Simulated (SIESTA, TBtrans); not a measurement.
**Green-function transport: 17 atomic layers of InP(001), P-terminated, between Ag(100) leads (relaxed at zero bias, lead layers held)**

A study of how the conductance of 17 atomic layers of InP(001), P-terminated, between Ag(100) leads (relaxed at zero bias, lead layers held) changes with the level of theory. The current runs along the third cell vector; the first and last atoms are layers of the leads.

Main program and level: SIESTA 5.4.2 and TBtrans 5.4.2; PBE, numerical atomic orbitals (DZP), PseudoDojo norm-conserving files converted to PSML; other levels are named step by step, in the first sound run; inputs show where later runs differ.

### Step 1. The starting structure

The cell holds 43 atoms: 26 Ag, 9 P and 8 In. Cell: a = 4.150 Å, b = 4.150 Å, c = 52.201 Å, α = 90.0°, β = 90.0°, γ = 90.0°. Regions: left electrode layer, 8 atoms (8 Ag); scattering region, 27 atoms (10 Ag, 9 P and 8 In); right electrode layer, 8 atoms (8 Ag). The structure's axis is c.

### Step 2. Relaxation with the leads held

Contact distances set the coupling to the leads, so they are relaxed before any transport step; the lead layers are held so that they stay copies of the electrode cell.

Input file RELAX.fdf:

```
SystemLabel RELAX
NumberOfAtoms 43
NumberOfSpecies 3
%block ChemicalSpeciesLabel
  1 47 Ag
  2 15 P
  3 49 In
%endblock ChemicalSpeciesLabel
LatticeConstant 1.0 Ang
%block LatticeVectors
  4.150000 0.000000 0.000000
  0.000000 4.150000 0.000000
  0.000000 0.000000 52.200938
%endblock LatticeVectors
AtomicCoordinatesFormat Ang
%block AtomicCoordinatesAndAtomicSpecies
  0.000000 0.000000 1.037500 1
  2.075000 2.075000 1.037500 1
  2.075000 0.000000 3.112500 1
  0.000000 2.075000 3.112500 1
  0.000000 0.000000 5.187500 1
  2.075000 2.075000 5.187500 1
  2.075000 0.000000 7.262500 1
  0.000000 2.075000 7.262500 1
  0.000000 0.000000 9.337500 1
  2.075000 2.075000 9.337500 1
  2.075000 0.000000 11.412500 1
  0.000000 2.075000 11.412500 1
  0.000000 0.000000 12.979145 2
  2.075000 0.000000 14.489623 3
  2.075000 2.075000 16.000101 2
  0.000000 2.075000 17.510579 3
  0.000000 0.000000 19.021057 2
  2.075000 0.000000 20.531535 3
  2.075000 2.075000 22.042013 2
  0.000000 2.075000 23.552491 3
  0.000000 0.000000 25.062969 2
  2.075000 0.000000 26.573447 3
  2.075000 2.075000 28.083925 2
  0.000000 2.075000 29.594403 3
  0.000000 0.000000 31.104882 2
  2.075000 0.000000 32.615360 3
  2.075000 2.075000 34.125838 2
  0.000000 2.075000 35.636316 3
  0.000000 0.000000 37.146794 2
  2.075000 0.000000 38.713438 1
  0.000000 2.075000 38.713438 1
  0.000000 0.000000 40.788438 1
  2.075000 2.075000 40.788438 1
  2.075000 0.000000 42.863438 1
  0.000000 2.075000 42.863438 1
  0.000000 0.000000 44.938438 1
  2.075000 2.075000 44.938438 1
  2.075000 0.000000 47.013438 1
  0.000000 2.075000 47.013438 1
  0.000000 0.000000 49.088438 1
  2.075000 2.075000 49.088438 1
  2.075000 0.000000 51.163438 1
  0.000000 2.075000 51.163438 1
%endblock AtomicCoordinatesAndAtomicSpecies
XC.Functional GGA
XC.Authors PBE
PAO.BasisSize DZP
PAO.EnergyShift 0.01 Ry
PAO.SplitNorm 0.15
Mesh.Cutoff 200 Ry
ElectronicTemperature 1200 K
Spin non-polarized
MaxSCFIterations 100
SCF.MustConverge false
SCF.DM.Tolerance 0.001
SCF.H.Tolerance 0.01 eV
SCF.Mixer.Method Pulay
SCF.Mixer.Weight 0.1
SCF.Mixer.History 8
WriteMullikenPop 1
%block kgrid.MonkhorstPack
  3 0 0 0.0
  0 3 0 0.0
  0 0 1 0.0
%endblock kgrid.MonkhorstPack
MD.TypeOfRun Broyden
MD.Steps 14
MD.MaxForceTol 0.1 eV/Ang
MD.MaxDispl 0.15 Ang
Geometry.Must.Converge false
WriteForces true
WriteMDXmol true
%block Geometry.Constraints
  atom [1 -- 8]
  atom [36 -- 43]
%endblock Geometry.Constraints
```

The run is started by

```
> OMP_NUM_THREADS=1 mpirun -n 4 siesta RELAX.fdf > relax.out
```

Output:

```text
[set-up: chosen lines alone; mixer, timer, moment and ruler lines and repeats of a warning are left out throughout]
                           *  WELCOME TO SIESTA  *
reinit: Reading from file RELAX.fdf
reinit: System Label: RELAX
Semicore shell(s) with  8 electrons included in the valence for Ag
Semicore shell(s) with 10 electrons included in the valence for In
%block PAO.Basis                 # Define Basis set
# WARNING: This information might be incomplete!
Ag                    5                    # Species label, number of l-shells
 n=4   0   1                         # n, l, Nzeta
   2.481
   1.000
 n=5   0   2                         # n, l, Nzeta
   6.899      5.057
   1.000      1.000
 n=4   1   1                         # n, l, Nzeta
   2.799
   1.000
 n=5   1   1                         # n, l, Nzeta
   6.899
   1.000
 n=4   2   2                         # n, l, Nzeta
   4.369      2.859
   1.000      1.000
P                     2                    # Species label, number of l-shells
 n=3   0   2                         # n, l, Nzeta
   4.859      3.414
   1.000      1.000
 n=3   1   2 P   1                   # n, l, Nzeta, Polarization, NzetaPol
   6.081      4.321
   1.000      1.000
In                    4                    # Species label, number of l-shells
 n=5   0   2                         # n, l, Nzeta
   6.130      4.466
   1.000      1.000
 n=5   1   2                         # n, l, Nzeta
   8.345      6.217
   1.000      1.000
 n=4   2   1                         # n, l, Nzeta
   3.597
   1.000
 n=5   2   1                         # n, l, Nzeta
   8.345
   1.000
%endblock PAO.Basis
siesta: System type = bulk
initatomlists: Number of atoms, orbitals, and projectors:     43   755   774
redata: Spin configuration                          = none
redata: Mesh Cutoff                                 =   200.0000 Ry
redata: Max. number of SCF Iter                     =      100
Total number of electrons:   643.000000
siesta: k-grid: Number of k-points = 5
  [ 1 -- 8 ]
  [ 36 -- 43 ]
                        Begin Broyden opt. move =      0
Attempting to read DM from file... Failed...
InitMesh: MESH = 36 x 36 x 450 = 583200
InitMesh: Mesh cutoff (required, used) =   200.000   205.386 Ry
[...]
iscf     Eharris(eV)        E_KS(eV)     FreeEng(eV)     dDmax    Ef(eV) dHmax(eV)
   scf:    1  -111760.543830  -121132.758716  -121134.218824  1.361258 -1.405301492.398312
   scf:    2  2486034.286562   707543.152120   707542.653510 81.208404-11.047440**********
   scf:    3   -81027.754292  -114982.396187  -114983.480452 81.670580 -1.291029423.871241
   scf:    4  -126150.886505  -125383.405166  -125384.038352  3.324482 -2.676553143.527178
   scf:    5  -125814.202399  -125748.259165  -125748.876873  0.215538 -2.656953 20.731819
   scf:    6  -125767.736467  -125770.517085  -125771.116273  0.154244 -2.617643 13.718327
   scf:    7  -125623.518108  -125729.260477  -125729.788835  0.108914 -2.631206 59.905690
   scf:    8  -125798.201443  -125791.809672  -125792.339387  0.159345 -2.627804  6.950298
   scf:    9  -125787.411155  -125793.496879  -125794.032901  0.202292 -2.607977 17.848219
   scf:   10  -125794.561539  -125794.135403  -125794.670946  0.013835 -2.622603 16.198420
   scf:   11  -125795.993774  -125795.099693  -125795.632858  0.004569 -2.638557 14.098318
   scf:   12  -125797.999279  -125796.655663  -125797.186892  0.009414 -2.687259 10.557401
[... 52 or more further cycles, with the geometry moves between them ...]
   scf:   14  -125798.909218  -125798.909206  -125799.428288  0.000188 -2.893007  0.005859
SCF Convergence by DM+H criterion
max |DM_out - DM_in|         :     0.0001882903
max |H_out - H_in|      (eV) :     0.0058590707
SCF cycle converged after 14 iterations
[...]
siesta: E_KS(eV) =          -125798.9092
[...]
Max    0.131968    constrained
[...]
[... cut ...]
[...]
scf:   11  -125798.917971  -125798.917789  -125799.435789  0.000215 -2.895233  0.005838
SCF Convergence by DM+H criterion
max |DM_out - DM_in|         :     0.0002149237
max |H_out - H_in|      (eV) :     0.0058375910
SCF cycle converged after 11 iterations
[...]
siesta: E_KS(eV) =          -125798.9178
[...]
Max    0.070615    constrained
[...]
outcoor: Relaxed atomic coordinates (Ang):
[...]
siesta: Final energy (eV):
siesta:  Band Struct. =  -18074.865098
siesta:       Kinetic =   47182.135870
siesta:       Hartree =  627559.399861
siesta:         Edftu =       0.000000
siesta:       Eso     =       0.000000
siesta:    Ext. field =       0.000000
siesta:         Exch. =  -20029.504790
siesta:         Corr. =   -1211.958634
siesta:     Bulk bias =       0.000000
siesta:   Exch.-corr. =  -21241.463424
siesta:  Ion-electron =-1303604.434848
siesta:       Ion-ion =  524305.444751
siesta:       Ekinion =       0.000000
siesta: D3 dispersion =       0.000000
siesta:         Total = -125798.917789
siesta:         Fermi =      -2.895233
[...]
WARNING: BASIS_ENTHALPY and BASIS_HARRIS_ENTHALPY files are deprecated. They will be removed in future releases.
[...]
Job completed
Job completed
```

Run time: 5 min. Hardware: 4 MPI ranks of Arm Neoverse V2, shared host; peak memory 1.2 GiB.

Relaxation path:

| step | energy less that of the first step (eV) |
| --- | --- |
| 1 | 0.0000 |
| 2 | -0.0309 |
| 3 | -0.1067 |
| 4 | -0.1688 |

The atoms that moved most (Å):

```
atom     dx     dy      dz  length
Ag11  0.000  0.000  -0.136   0.136
Ag31  0.000  0.000   0.136   0.136
Ag30  0.000  0.000  -0.113   0.113
Ag12  0.000  0.000   0.113   0.113
In28  0.000  0.000  -0.045   0.045
In14  0.000  0.000   0.045   0.045
Ag33  0.000  0.000   0.044   0.044
Ag10  0.000  0.000  -0.042   0.042
```

This step gave:

```yaml
free_energy: -125799.4358 eV
fermi_energy: -2.895 eV
orbitals: 755
largest_force_component_on_a_free_atom: 0.07061 eV/Å
geometry_steps: 5
```

The path lists 4 of the run's 5 geometries; the energy of the last one is missing from the table. From the first geometry to the last the energy changes by -0.177 eV.

### Step 3. The electrode

This step: PBE, numerical atomic orbitals (DZP), PseudoDojo norm-conserving files converted to PSML; periodic bulk run (SIESTA 5.4.2).

System of this step: principal layer of the lead. The cell holds 8 atoms: 8 Ag. Its edges and angles: a = 4.150 Å, b = 4.150 Å, c = 8.300 Å, α = 90.0°, β = 90.0°, γ = 90.0°. The structure's axis is c.

First the electrode alone: a periodic run of one principal layer, saved for the self-energies. Its Fermi level is the reference for all that follows.

Input file ELEC.fdf:

```
SystemLabel ELEC
NumberOfAtoms 8
NumberOfSpecies 3
%block ChemicalSpeciesLabel
  1 47 Ag
  2 15 P
  3 49 In
%endblock ChemicalSpeciesLabel
LatticeConstant 1.0 Ang
%block LatticeVectors
  4.150000 0.000000 0.000000
  0.000000 4.150000 0.000000
  0.000000 0.000000 8.300000
%endblock LatticeVectors
AtomicCoordinatesFormat Ang
%block AtomicCoordinatesAndAtomicSpecies
  0.000000 0.000000 1.037500 1
  2.075000 2.075000 1.037500 1
  2.075000 0.000000 3.112500 1
  0.000000 2.075000 3.112500 1
  0.000000 0.000000 5.187500 1
  2.075000 2.075000 5.187500 1
  2.075000 0.000000 7.262500 1
  0.000000 2.075000 7.262500 1
%endblock AtomicCoordinatesAndAtomicSpecies
XC.Functional GGA
XC.Authors PBE
PAO.BasisSize DZP
PAO.EnergyShift 0.01 Ry
PAO.SplitNorm 0.15
Mesh.Cutoff 300 Ry
ElectronicTemperature 300 K
Spin non-polarized
MaxSCFIterations 200
SCF.MustConverge true
SCF.DM.Tolerance 0.0001
SCF.H.Tolerance 0.001 eV
SCF.Mixer.Method Pulay
SCF.Mixer.Weight 0.05
SCF.Mixer.History 10
WriteMullikenPop 1
%block kgrid.MonkhorstPack
  6 0 0 0.0
  0 6 0 0.0
  0 0 12 0.0
%endblock kgrid.MonkhorstPack
Diag.ParallelOverK true
TS.HS.Save true
TS.DE.Save true
```

The run is started by

```
> OMP_NUM_THREADS=1 mpirun -n 4 siesta ELEC.fdf > periodic.lead.out
```

Output:

```text
[set-up: chosen lines alone; mixer, timer, moment and ruler lines and repeats of a warning are left out throughout]
                           *  WELCOME TO SIESTA  *
reinit: Reading from file ELEC.fdf
reinit: System Label: ELEC
Semicore shell(s) with  8 electrons included in the valence for Ag
Semicore shell(s) with 10 electrons included in the valence for In
%block PAO.Basis                 # Define Basis set
# WARNING: This information might be incomplete!
Ag                    5                    # Species label, number of l-shells
 n=4   0   1                         # n, l, Nzeta
   2.481
   1.000
 n=5   0   2                         # n, l, Nzeta
   6.899      5.057
   1.000      1.000
 n=4   1   1                         # n, l, Nzeta
   2.799
   1.000
 n=5   1   1                         # n, l, Nzeta
   6.899
   1.000
 n=4   2   2                         # n, l, Nzeta
   4.369      2.859
   1.000      1.000
P                     2                    # Species label, number of l-shells
 n=3   0   2                         # n, l, Nzeta
   4.859      3.414
   1.000      1.000
 n=3   1   2 P   1                   # n, l, Nzeta, Polarization, NzetaPol
   6.081      4.321
   1.000      1.000
In                    4                    # Species label, number of l-shells
 n=5   0   2                         # n, l, Nzeta
   6.130      4.466
   1.000      1.000
 n=5   1   2                         # n, l, Nzeta
   8.345      6.217
   1.000      1.000
 n=4   2   1                         # n, l, Nzeta
   3.597
   1.000
 n=5   2   1                         # n, l, Nzeta
   8.345
   1.000
%endblock PAO.Basis
siesta: System type = bulk
initatomlists: Number of atoms, orbitals, and projectors:      8   152   144
redata: Spin configuration                          = none
redata: Mesh Cutoff                                 =   300.0000 Ry
redata: Max. number of SCF Iter                     =      200
Total number of electrons:   152.000000
siesta: k-grid: Number of k-points = 240
Attempting to read DM from file... Failed...
InitMesh: MESH = 48 x 48 x 90 = 207360
InitMesh: Mesh cutoff (required, used) =   300.000   324.961 Ry
[...]
iscf     Eharris(eV)        E_KS(eV)     FreeEng(eV)     dDmax    Ef(eV) dHmax(eV)
   scf:    1   -33626.765966   -33702.367965   -33702.377704  1.337438 -0.231572 13.179161
   scf:    2   -33720.193649   -33711.501987   -33711.512047  0.179377 -0.526206 11.363731
   scf:    3   -33748.043763   -33737.054961   -33737.061455  0.850529 -1.933627  0.555335
   scf:    4   -33736.408120   -33736.864621   -33736.870431  0.087527 -2.103785  1.002022
   scf:    5   -33737.217442   -33737.090571   -33737.097038  0.108393 -2.141066  0.178286
   scf:    6   -33737.091818   -33737.094392   -33737.100808  0.011917 -2.100508  0.074583
   scf:    7   -33737.095800   -33737.095522   -33737.101974  0.007305 -2.106330  0.007786
mix: Pulay -- inversion failed, > SVD [rank/size] 3 / 6
   scf:    8   -33737.095524   -33737.095523   -33737.101975  0.000057 -2.106058  0.007202
   scf:    9   -33737.095532   -33737.095528   -33737.101979  0.000145 -2.106015  0.005878
   scf:   10   -33737.095534   -33737.095531   -33737.101982  0.000119 -2.105980  0.004802
   scf:   11   -33737.095535   -33737.095533   -33737.101983  0.000097 -2.105953  0.003923
   scf:   12   -33737.095536   -33737.095535   -33737.101985  0.000100 -2.105977  0.003268
   scf:   13   -33737.095541   -33737.095539   -33737.101987  0.000335 -2.105829  0.000022
   scf:   14   -33737.095539   -33737.095539   -33737.101987  0.000000 -2.105829  0.000021
SCF Convergence by DM+H criterion
max |DM_out - DM_in|         :     0.0000002941
max |H_out - H_in|      (eV) :     0.0000211428
SCF cycle converged after 14 iterations
[...]
siesta: E_KS(eV) =           -33737.0955
[...]
Max    0.000479    constrained
[...]
siesta: Final energy (eV):
siesta:  Band Struct. =   -4818.943454
siesta:       Kinetic =   11528.622797
siesta:       Hartree =    7948.866836
siesta:         Edftu =       0.000000
siesta:       Eso     =       0.000000
siesta:    Ext. field =       0.000000
siesta:         Exch. =   -4763.548441
siesta:         Corr. =    -275.729129
siesta:     Bulk bias =       0.000000
siesta:   Exch.-corr. =   -5039.277570
siesta:  Ion-electron =  -28027.602796
siesta:       Ion-ion =  -20147.704805
siesta:       Ekinion =       0.000000
siesta: D3 dispersion =       0.000000
siesta:         Total =  -33737.095539
siesta:         Fermi =      -2.105829
[...]
WARNING: BASIS_ENTHALPY and BASIS_HARRIS_ENTHALPY files are deprecated. They will be removed in future releases.
[...]
Mulliken Atomic Populations:
Atom #   charge [q] valence [e]  Species
     1    -0.000000   19.000000  Ag
     2     0.000000   19.000000  Ag
     3    -0.000000   19.000000  Ag
     4     0.000000   19.000000  Ag
     5    -0.000000   19.000000  Ag
     6     0.000000   19.000000  Ag
     7    -0.000000   19.000000  Ag
     8     0.000000   19.000000  Ag
--------------------
 Total    -0.000000
[...]
Job completed
Job completed
```

Run time: 22 s. Hardware: 4 MPI ranks; peak memory 0.83 GiB.

This step gave:

| Property | Result |
| --- | --- |
| free energy | -33737.1020 eV |
| Fermi energy | -2.106 eV |
| orbitals | 152 |
| largest coupling past the next principal layer | 0 eV |

SIESTA lists orbital radii in bohr. The longest on the lead's atoms, 6.90 bohr, is 3.65 Å, so two such orbitals overlap up to 7.30 Å; the nearest atoms of layers two apart are 10.58 Å apart. The projectors of the pseudopotentials let the Hamiltonian reach a little farther than the overlap.

A principal layer may touch only the next one. The stored Hamiltonian has no element past the next layer.

[end of part 1 of 3]

[Logs are printed without paths, hosts, clocks, repeated set-up lines and the standing remarks that a program may print on its own settings, such as how far it seeks lower states.]

[Hosts, paths, dates, database ids (printed as entryN), source tags and the programs' standing remarks are cut or masked in the printed files.]

[The hand estimate by Mott's formula is printed only where it lies within 25 % of the full integral.]
